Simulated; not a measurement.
# 6-layer 1T-ZnBr2 (AA) in a perpendicular field

Aim: how the 6-layer 1T-ZnBr2 (AA) screens a field along its normal, and what the field does to its bands. A positive field points along +c.

Method: plane-wave DFT, PBE-D3(BJ), built-in PAW.

**1. The starting structure**

The cell holds 18 atoms: 12 Br and 6 Zn. Its edges and angles: a = 3.315 Å, b = 3.315 Å, c = 96.960 Å, α = 90.0°, β = 90.0°, γ = 120.0°. Regions: layer 1: 1T-ZnBr2, 3 atoms (2 Br and 1 Zn); layer 2: 1T-ZnBr2, 3 atoms (2 Br and 1 Zn); layer 3: 1T-ZnBr2, 3 atoms (2 Br and 1 Zn); layer 4: 1T-ZnBr2, 3 atoms (2 Br and 1 Zn); layer 5: 1T-ZnBr2, 3 atoms (2 Br and 1 Zn); layer 6: 1T-ZnBr2, 3 atoms (2 Br and 1 Zn). Vacuum lies along c.

**2. Relaxing the slab**

The starting cell is a guess, so the in-plane lattice and the atoms are relaxed first, with the slab cut off from its images along the normal.

Input file input.yaml:

```yaml
crystal:
  lattice:
    - [3.314594, 0.0, 0.0]
    - [-1.657297, 2.8705226072, 0.0]
    - [0.0, 0.0, 96.9597966252]
  atoms:
    - { symbol: Br, position: [0.6666666667, 0.3333333333, 0.3300336956] }
    - { symbol: Zn, position: [0.0, 0.0, 0.344610009] }
    - { symbol: Br, position: [0.3333333333, 0.6666666667, 0.3591863224] }
    - { symbol: Br, position: [0.6666666667, 0.3333333333, 0.3921896919] }
    - { symbol: Zn, position: [0.0, 0.0, 0.4067660054] }
    - { symbol: Br, position: [0.3333333333, 0.6666666667, 0.4213423188] }
    - { symbol: Br, position: [0.6666666667, 0.3333333333, 0.4543456883] }
    - { symbol: Zn, position: [0.0, 0.0, 0.4689220018] }
    - { symbol: Br, position: [0.3333333333, 0.6666666667, 0.4834983152] }
    - { symbol: Br, position: [0.6666666667, 0.3333333333, 0.5165016848] }
    - { symbol: Zn, position: [0.0, 0.0, 0.5310779982] }
    - { symbol: Br, position: [0.3333333333, 0.6666666667, 0.5456543117] }
    - { symbol: Br, position: [0.6666666667, 0.3333333333, 0.5786576812] }
    - { symbol: Zn, position: [0.0, 0.0, 0.5932339946] }
    - { symbol: Br, position: [0.3333333333, 0.6666666667, 0.6078103081] }
    - { symbol: Br, position: [0.6666666667, 0.3333333333, 0.6408136776] }
    - { symbol: Zn, position: [0.0, 0.0, 0.655389991] }
    - { symbol: Br, position: [0.3333333333, 0.6666666667, 0.6699663044] }
  periodic: [true, true, false]
kpoints:
  mp_grid: { grid: [12, 12, 1] }
hamiltonian:
  xc: pbe
  dispersion: d3bj
scf:
  occupations: { method: fermi_dirac, width: 0.05 }
  convergence: { dr2_threshold: 1.0e-09 }
relax:
  f_tol: 0.004
  max_steps: 90
  cell: {}
output:
  write_potential: true
  write_density: true
  volumetric_format: npy
```

Run with:

```sh
$ dft run input.yaml --threads 4 --pin off --max-ram 16384MiB --backend cpu --events-out ev --progress --plain --runs-dir out
```

Numbers of over 12 decimals in the logs are rounded to 6 here.

The log of the run:

```text
Warning: relax.cell: scf.convergence.dr2_threshold = 1e-9 eV is looser than the 9.75322115236e-11 eV advised for a relaxation that steers and ends on the stress (1e-10 eV for each atom of the cell: 18, times the square of relax.cell.stress_2d_tol = 0.05 N/m over 43.0 Å (the atoms' height at the walk's start and 5 Å past either face), 1.164e-2 GPa, over a crystal's default 0.05). What an SCF threshold leaves in a stress goes as its square root, and in the free energy as the threshold itself, and one threshold admits the most on a small cell: [figures from the program's tests cut] Set scf.convergence.dr2_threshold to 9.75322115236e-11 eV or tighter. [rest of the remark cut]
Engine: dft, aarch64-unknown-linux-gnu
Pseudopotentials: kind: paw
Pseudopotential: Br, paw, valence charge 7, recommended cutoff 420 eV (normal), Br.paw
Pseudopotential: Zn, paw, valence charge 12, recommended cutoff 420 eV (normal), Zn.paw
Functional definition: PBE
  parameter kappa = 0.804
  parameter beta = 0.066725
  exchange = pbe_x(kappa = kappa, mu = beta*pi^2/3)
  correlation = pbe_c(beta = beta)
Crystal: 18 atoms, lattice volume = 922.535 Å³
Basis set: ecut = 420 eV, 18325 PW (Γ), exchange–correlation on 48×48×1350 points (8 copies of the dense FFT grid, shifted against one another)
Bands: 96, of which v1, the nominal top of the filled ones, is band 78 counted from 1 (77 counted from 0)
Symmetry: 12 space group operations
Space group: P-3m1 (ITA 164), of the structure as read, at distance tolerance 9.7e-5 Å
k-points: 19 of 144
Non-local potential: Br, projectors of the file, l = 0: 2, l = 1: 2, l = 2: 2
Non-local potential: Zn, projectors of the file, l = 0: 2, l = 1: 2, l = 2: 3, l = 3: 1
PAW form: soft (Blöchl's): semilocal exchange-correlation on the pseudo side does not see the compensation charge
PAW one-centre angular grid: Br, 110 points (default); XC on 64 Gauss nodes
PAW one-centre angular grid: Zn, 590 points (default); XC on 64 Gauss nodes
Initial density: superposition of atomic densities (neutral atoms: chi_scale 0, normalization atom), corrected by the library's trained network
Initial wavefunctions: pseudopotential atomic-orbital guess
Functional: x = pbe(κ = 0.804, μ = 0.219515), c = pbe(β = 0.066725)
SCF iter   1: F=—  HF=-53323.578009 eV  |F-HF|=—  |Δ(HF+E_count)|=         —  Δρ=1.34e-3  dr2=2.01e-2  ethr=1.77e-3  ⟨swp⟩=17.3  Hψ=14779  notcnv=0  defer=58
preconditioner: auto → Resta (q_TF=auto, 2.029 Å⁻¹)  ε∞=2.5  [insulator: Δε(μ)=3.171 eV  Ē_g=12.382 eV  σ=0.050 eV  W_gap=1.00  n_scr=62 (ndim 8)  ℏωp=15.3 eV  f_vac=0.623  D(μ)=0.00/eV (n_scr^D=0)  ε∞_Penn≈2.5  vacuum switching on, ρ_ref=1.1e-2 e/Å³]
SCF iter   2: F=—  HF=-53323.581033 eV  |F-HF|=—  |Δ(HF+E_count)|=   3.02e-3  Δρ=4.42e-4  dr2=2.03e-3  ethr=1.29e-5  ⟨swp⟩=4.1  Hψ=5919  notcnv=0  defer=204
SCF iter   3: F=—  HF=-53323.581326 eV  |F-HF|=—  |Δ(HF+E_count)|=   2.92e-4  Δρ=3.44e-4  dr2=9.25e-4  ethr=1.30e-6  ⟨swp⟩=2.7  Hψ=3427  notcnv=0  defer=204
SCF iter   4: F=—  HF=-53323.581610 eV  |F-HF|=—  |Δ(HF+E_count)|=   2.84e-4  Δρ=1.73e-4  dr2=1.31e-4  ethr=5.93e-7  ⟨swp⟩=2.9  Hψ=3809  notcnv=0  defer=204
SCF iter   5: F=—  HF=-53323.581561 eV  |F-HF|=—  |Δ(HF+E_count)|=   4.87e-5  Δρ=5.55e-5  dr2=1.66e-5  ethr=8.39e-8  ⟨swp⟩=2.5  Hψ=3419  notcnv=0  defer=206
SCF iter   6: F=—  HF=-53323.581603 eV  |F-HF|=—  |Δ(HF+E_count)|=   4.18e-5  Δρ=1.28e-5  dr2=7.05e-6  ethr=1.06e-8  ⟨swp⟩=2.8  Hψ=3901  notcnv=0  defer=206
SCF iter   7: F=—  HF=-53323.581580 eV  |F-HF|=—  |Δ(HF+E_count)|=   2.34e-5  Δρ=1.10e-5  dr2=6.33e-7  ethr=4.52e-9  ⟨swp⟩=3.6  Hψ=3599  notcnv=0  defer=215
SCF iter   8: F=—  HF=-53323.581579 eV  |F-HF|=—  |Δ(HF+E_count)|=   1.79e-7  Δρ=2.04e-6  dr2=2.21e-8  ethr=4.06e-10  ⟨swp⟩=3.2  Hψ=3984  notcnv=0  defer=215
SCF iter   9: F=—  HF=-53323.581580 eV  |F-HF|=—  |Δ(HF+E_count)|=   3.79e-8  Δρ=1.25e-6  dr2=1.09e-8  ethr=1.42e-11  ⟨swp⟩=2.9  Hψ=3844  notcnv=0  defer=215
SCF iter  10: F=-53323.581580 eV  HF=-53323.581580 eV  |F-HF|=2.84e-9  |Δ(HF+E_count)|=   1.81e-9  Δρ=3.16e-7  dr2=7.12e-10  ethr=1.00e-12  ⟨swp⟩=10.3  Hψ=18085  notcnv=0
SCF 1 converged in 10 iterations: F = -53323.581580 eV  dr2 = 7.12e-10
  greatest PAW one-centre occupation: 0.990 electrons in one spin orbital (limit 2), on the Zn atom at site 16 (counted from 0), in its partial waves of l = 2
relax step   1: F+E_penalty+E_count = -53323.58157952 eV  Δ(F+E_penalty+E_count) = +0.000e0 eV  max|allowed force component| = 2.750e0 eV/Å  Δτ_max = 0.0000 Å  P = +109.028 N/m  Ω = 922.535 Å³  fix = [c, alpha, beta]  reactions: c +0.000 N/m  (10 SCF iters, accepted)
Crystal: 18 atoms, lattice volume = 1014.568 Å³
Basis set: ecut = 420 eV, 19735 PW (Γ), exchange–correlation on 48×48×1350 points (8 copies of the dense FFT grid, shifted against one another)
Initial density: handed on by an earlier stage of this run
Initial wavefunctions: those handed on with the density
iter 1 solved again at ethr=9.66e-5 eV; its pass at ethr=3.10e-3 eV (dr2=1.51e-1 eV) is discarded
SCF iter   1: F=—  HF=-53329.538130 eV  |F-HF|=—  |Δ(HF+E_count)|=         —  Δρ=2.91e-3  dr2=1.49e-1  ethr=9.66e-5  ⟨swp⟩=6.6  Hψ=13026  notcnv=0  defer=33
preconditioner: auto → Resta (q_TF=auto, 1.997 Å⁻¹)  ε∞=2.5  [insulator: Δε(μ)=3.228 eV  Ē_g=11.745 eV  σ=0.050 eV  W_gap=1.00  n_scr=60 (ndim 8)  ℏωp=14.6 eV  f_vac=0.622  D(μ)=0.00/eV (n_scr^D=0)  ε∞_Penn≈2.5  vacuum switching on, ρ_ref=1.0e-2 e/Å³]
SCF iter   2: F=—  HF=-53329.506877 eV  |F-HF|=—  |Δ(HF+E_count)|=   3.13e-2  Δρ=1.47e-3  dr2=1.97e-2  ethr=9.58e-5  ⟨swp⟩=4.3  Hψ=2920  notcnv=0  defer=51
SCF iter   3: F=—  HF=-53329.508667 eV  |F-HF|=—  |Δ(HF+E_count)|=   1.79e-3  Δρ=4.57e-4  dr2=2.04e-3  ethr=1.27e-5  ⟨swp⟩=2.3  Hψ=3473  notcnv=0  defer=52
SCF iter   4: F=—  HF=-53329.509053 eV  |F-HF|=—  |Δ(HF+E_count)|=   3.86e-4  Δρ=3.09e-4  dr2=6.09e-4  ethr=1.31e-6  ⟨swp⟩=2.9  Hψ=4233  notcnv=0  defer=52
SCF iter   5: F=—  HF=-53329.508982 eV  |F-HF|=—  |Δ(HF+E_count)|=   7.08e-5  Δρ=6.89e-5  dr2=4.94e-5  ethr=3.90e-7  ⟨swp⟩=2.3  Hψ=3088  notcnv=0  defer=52
SCF iter   6: F=—  HF=-53329.508969 eV  |F-HF|=—  |Δ(HF+E_count)|=   1.35e-5  Δρ=2.29e-5  dr2=5.88e-6  ethr=3.17e-8  ⟨swp⟩=3.3  Hψ=4486  notcnv=0  defer=52
SCF iter   7: F=—  HF=-53329.508953 eV  |F-HF|=—  |Δ(HF+E_count)|=   1.61e-5  Δρ=8.24e-6  dr2=2.98e-6  ethr=3.77e-9  ⟨swp⟩=2.4  Hψ=3228  notcnv=0  defer=52
SCF iter   8: F=—  HF=-53329.508952 eV  |F-HF|=—  |Δ(HF+E_count)|=   1.08e-7  Δρ=2.39e-6  dr2=3.69e-8  ethr=1.91e-9  ⟨swp⟩=3.1  Hψ=3306  notcnv=0  defer=52
[...]
preconditioner: auto → Resta (q_TF=auto, 1.948 Å⁻¹)  ε∞=2.5  [insulator: Δε(μ)=3.228 eV  Ē_g=11.179 eV  σ=0.050 eV  W_gap=1.00  n_scr=102 (ndim 8)  ℏωp=13.5 eV  f_vac=0.613  D(μ)=0.00/eV (n_scr^D=0)  ε∞_Penn≈2.5  vacuum switching on, ρ_ref=9.1e-3 e/Å³]
SCF iter   2: F=—  HF=-53331.585291 eV  |F-HF|=—  |Δ(HF+E_count)|=   2.50e-3  Δρ=3.32e-5  dr2=7.76e-7  ethr=6.94e-10  ⟨swp⟩=5.5  Hψ=7536  notcnv=0  defer=14
SCF iter   3: F=—  HF=-53331.586180 eV  |F-HF|=—  |Δ(HF+E_count)|=   8.89e-4  Δρ=1.38e-5  dr2=6.92e-8  ethr=4.97e-10  ⟨swp⟩=2.3  Hψ=3114  notcnv=0  defer=14
SCF iter   4: F=—  HF=-53331.586553 eV  |F-HF|=—  |Δ(HF+E_count)|=   3.74e-4  Δρ=4.84e-7  dr2=3.93e-9  ethr=4.44e-11  ⟨swp⟩=3.4  Hψ=4399  notcnv=0  defer=20
iter 5 met the thresholds in force, and the SCF goes on: an eigenvalue changes by 25.42 meV, over its tolerance of 1.09 meV (output.eigenvalues, Limitations)
SCF iter   5: F=-53331.586554 eV  HF=-53331.586552 eV  |F-HF|=1.62e-6  |Δ(HF+E_count)|=   1.33e-6  Δρ=3.21e-7  dr2=2.86e-10  ethr=1.00e-12  ⟨swp⟩=42.3  Hψ=19950  notcnv=0
iter 6 met the thresholds in force, and the SCF goes on: an eigenvalue changes by 13.82 meV, over its tolerance of 1.03 meV (output.eigenvalues, Limitations)
SCF iter   6: F=-53331.586554 eV  HF=-53331.586553 eV  |F-HF|=5.48e-7  |Δ(HF+E_count)|=   1.07e-6  Δρ=1.31e-7  dr2=3.98e-11  ethr=1.00e-12  ⟨swp⟩=9.7  Hψ=12751  notcnv=0
Mixer restart at iter 6: flushing history
SCF iter   7: F=-53331.586554 eV  HF=-53331.586554 eV  |F-HF|=4.73e-10  |Δ(HF+E_count)|=   5.48e-7  Δρ=3.16e-8  dr2=6.23e-11  ethr=1.00e-12  ⟨swp⟩=10.1  Hψ=12482  notcnv=0
SCF 15 converged in 7 iterations: F = -53331.586554 eV  dr2 = 6.23e-11
relax step  15: F+E_penalty+E_count = -53331.58655368 eV  Δ(F+E_penalty+E_count) = -7.839e-4 eV  max|allowed force component| = 9.444e-4 eV/Å  Δτ_max = 0.0000 Å  P = +0.003 N/m  Ω = 1176.957 Å³  fix = [c, alpha, beta]  reactions: c +0.000 N/m  stress off target by 3.42e-3 N/m on what of the cell is left free  SCF on the basis re-selected at this cell (its energy is not comparable with the rows above)  (7 SCF iters)
basis re-selected at this cell: Δ(F+E_penalty+E_count) = -7.839e-4 eV, ΔP = -0.004 N/m vs the last step (what re-selecting the basis moved, of the pressure what is left beyond the Pulay correction that the steps carried, after the strain that the cell walked since its last selection, with what the two solves' SCF thresholds leave and, on support functions, any second-order correction that the steps lacked; it is no measure of the basis error at this ecutwfc). The dense FFT grid was sized anew with the basis: this SCF ran on 27×27×675 points, the steps before it on 25×25×675, so part of this shift can come from that change (see relax.cell in the input reference). [rest of the remark cut]
WARN: The output density's exchange-correlation potential varies sharply where the density is thin. Do not read a vacuum level from v_tot or v_xc, or from such a field of the output density. On a cell that repeats whose density bears no net charge and no dipole along the vacuum's axis use v_es (v_loc + v_h of the components); under efield.dipole_correction with no amplitude use v_es + v_field, which holds any externa [...]
SCF converged after 7 iterations
an eigenvalue changed by more than its tolerance at an iteration that met the thresholds in force, so the SCF went on 2 times, its first undamped step at iteration 6: the last check found none over its tolerance
Free energy (F): -53331.586554 eV
Harris-Foulkes:  -53331.586554 eV  (|F-HF|=4.73e-10)
Internal energy: -53331.586554 eV  (E = F + TS)
E sigma→0 (E₀):  -53331.586554 eV
Fermi energy:    -5.259784 eV
--- Per-component energies (eV) ---
  E_band       = -1864.079098
  E_kinetic    = 2383.362306
  E_local      = -2174736.549375  (includes V_loc(G=0)·N_el)
  E_nonlocal   = 4555.989184
  E_hartree    = 1085021.484115
  E_xc         = -3986.439956
  E_vxc        = -1541.603729  (∫ρ·V_xc dr)
  E_paw        = -37955.316331  (= ΣΔE_a)
  E_vpaw       = -2568.240943  (= ΣTr[D̂ρ^β])
  E_aug_tail   = -0.002309  (compensation charges beyond the density's cutoff)
  E_ewald      = 1071390.603786
  E_disp       = -4.717974  (pairwise vdW)
  E_smearing   = -0.000000  (= −TS)
  E_closure    = -0.000000  (closes the sum)
  Σ components = -53331.586554   (vs F -53331.586554, Δ=0.00e0)
--- Forces (eV/Å), atoms counted from 1 ---
  atom   1  Br     0.00000000    -0.00000000     0.00028832
  atom   2  Zn    -0.00000000     0.00000000    -0.00029105
  atom   3  Br    -0.00000000     0.00000000     0.00012678
  atom   4  Br    -0.00000000    -0.00000000    -0.00054876
  atom   5  Zn    -0.00000000    -0.00000000     0.00042121
  atom   6  Br    -0.00000000     0.00000000    -0.00025371
  atom   7  Br     0.00000000    -0.00000000    -0.00045032
  atom   8  Zn     0.00000000     0.00000000    -0.00015580
  atom   9  Br     0.00000000     0.00000000     0.00094445
  atom  10  Br     0.00000000    -0.00000000    -0.00094445
  atom  11  Zn    -0.00000000    -0.00000000     0.00015580
  atom  12  Br     0.00000000     0.00000000     0.00045032
  atom  13  Br     0.00000000    -0.00000000     0.00025371
  atom  14  Zn     0.00000000     0.00000000    -0.00042121
  atom  15  Br     0.00000000     0.00000000     0.00054876
  atom  16  Br     0.00000000    -0.00000000    -0.00012678
  atom  17  Zn     0.00000000    -0.00000000     0.00029105
  atom  18  Br    -0.00000000     0.00000000    -0.00028832
  max |Σ_I F_I| component: 3.70e-17 eV/Å
--- 2D stress c σ (N/m, compression-positive) ---
        0.003417       0.000000       0.000000
       -0.000000       0.003417      -0.000000
        0.000000      -0.000000       0.000000
  P = ½ c Tr σ = 0.0034 N/m
--- Band table (eV; the first three rows and the last of 19) ---
  k-point 0: bands = [... 74 lower, -6.9979, -6.9979, -6.9918, -6.9918, -3.7346, -3.5834, -3.3562, -3.0943, ... 14 higher]
  k-point 1: bands = [... 74 lower, -7.0170, -6.9918, -6.9740, -6.9654, -3.3896, -3.2711, -3.0900, -2.8795, ... 14 higher]
  k-point 2: bands = [... 74 lower, -7.0333, -7.0007, -6.9762, -6.9624, -2.7925, -2.7446, -2.6693, -2.5787, ... 14 higher]
  k-point 18: bands = [... 74 lower, -7.4204, -7.4204, -7.3335, -7.3335, -3.0204, -2.9293, -2.7973, -2.6494, ... 14 higher]
  ° read free of the cell's end (the report's vacuum.weakly_bound_levels)
  °? not known for the slab's own: over its row's bound_up_to_ev there, or no deeper under its free states than its continued_xc_part_ev in size
--- Relaxed structure (13 steps of the walk, 13 accepted, 2 SCFs on fresh bases) ---
  F+E_penalty+E_count = -53331.58655368 eV   max|allowed force component| = 9.444e-4 eV/Å   (the final SCF, on the basis selected at the relaxed cell)
  cell:  # Å, volume = 1176.9574 Å³
    - [3.743857, 0.0, 0]
    - [-1.871928, 3.242275, 0]
    - [0, 0, 96.9597966252]
  atoms:
    - { symbol: Br, position: [0.666667, 0.333333, 0.324203] }
    - { symbol: Zn, position: [0, 0, 0.339594] }
    - { symbol: Br, position: [0.333333, 0.666667, 0.354932] }
    - { symbol: Br, position: [0.666667, 0.333333, 0.388484] }
    - { symbol: Zn, position: [0, 0, 0.403816] }
    - { symbol: Br, position: [0.333333, 0.666667, 0.419147] }
    - { symbol: Br, position: [0.666667, 0.333333, 0.452609] }
    - { symbol: Zn, position: [0, 0, 0.467939] }
    - { symbol: Br, position: [0.333333, 0.666667, 0.483268] }
    - { symbol: Br, position: [0.666667, 0.333333, 0.516732] }
    - { symbol: Zn, position: [0, 0, 0.532061] }
    - { symbol: Br, position: [0.333333, 0.666667, 0.547391] }
    - { symbol: Br, position: [0.666667, 0.333333, 0.580853] }
    - { symbol: Zn, position: [0, 0, 0.596184] }
    - { symbol: Br, position: [0.333333, 0.666667, 0.611516] }
    - { symbol: Br, position: [0.666667, 0.333333, 0.645068] }
    - { symbol: Zn, position: [0, 0, 0.660406] }
    - { symbol: Br, position: [0.333333, 0.666667, 0.675797] }
```

Wall time 12 min (4 threads of Arm Neoverse V1, shared host); peak memory 3.7 GiB; 46 min of CPU time.

Relaxation path:

```csv
step,energy less that of the first step (eV),largest force component (eV/Å),volume (Å³)
1,0.0000,2.7501,922.54
2,-5.9274,0.8269,1014.57
3,-7.5326,0.4989,1112.13
4,-7.8977,0.0936,1160.54
5,-7.9223,0.0177,1173.58
6,-7.9284,0.0189,1172.37
7,-7.9327,0.0234,1173.01
8,-7.9349,0.0181,1168.63
9,-7.9356,0.0045,1168.89
10,-7.9355,0.0015,1169.39
11*,-8.0024,0.0052,1169.39
12,-8.0040,0.0107,1177.52
13,-8.0042,0.0015,1177.07
14,-8.0042,0.0010,1176.96
15*,-8.0050,0.0009,1176.96
```

Relaxation steps marked * repeat the geometry before them on a plane-wave basis chosen anew for their cell, so energy and pressure can jump there.

The run keeps the 12 symmetry operations that it works with, so distortions that break them were not tested.

| cell as run | before | after | change |
| --- | --- | --- | --- |
| a (Å) | 3.315 | 3.744 | +13.0 % |
| b (Å) | 3.315 | 3.744 | +13.0 % |

The atoms that moved most (Å, along periodic axes as changes of fractional coordinates times the final cell, across vacuum about the mean position):

| atom | dx | dy | dz | length |
| --- | --- | --- | --- | --- |
| Br1 | 0.000 | 0.000 | -0.565 | 0.565 |
| Br18 | 0.000 | 0.000 | 0.565 | 0.565 |
| Zn17 | 0.000 | 0.000 | 0.486 | 0.486 |
| Zn2 | 0.000 | 0.000 | -0.486 | 0.486 |
| Br3 | 0.000 | 0.000 | -0.413 | 0.413 |
| Br16 | 0.000 | 0.000 | 0.413 | 0.413 |
| Br15 | 0.000 | 0.000 | 0.359 | 0.359 |
| Br4 | 0.000 | 0.000 | -0.359 | 0.359 |

Numbers from this step:

```yaml
gap_on_the_k_mesh: 3.228 eV
```

The lattice constant a goes from 3.315 to 3.744 Å.

(Continued in part 2 of 3.)

[Logs are printed without paths, hosts, clocks, repeated set-up lines and the standing remarks that a program may print on its own settings, such as how far it seeks lower states.]

[Hosts, paths, dates, database ids (printed as entryN), source tags and the programs' standing remarks are cut or masked in the printed files.]

[Maps of the electrostatic potential energy from the program leave out the sawtooth potential of an applied field or a dipole correction, so their vacuum need not be flat; planar profiles and work functions include it.]
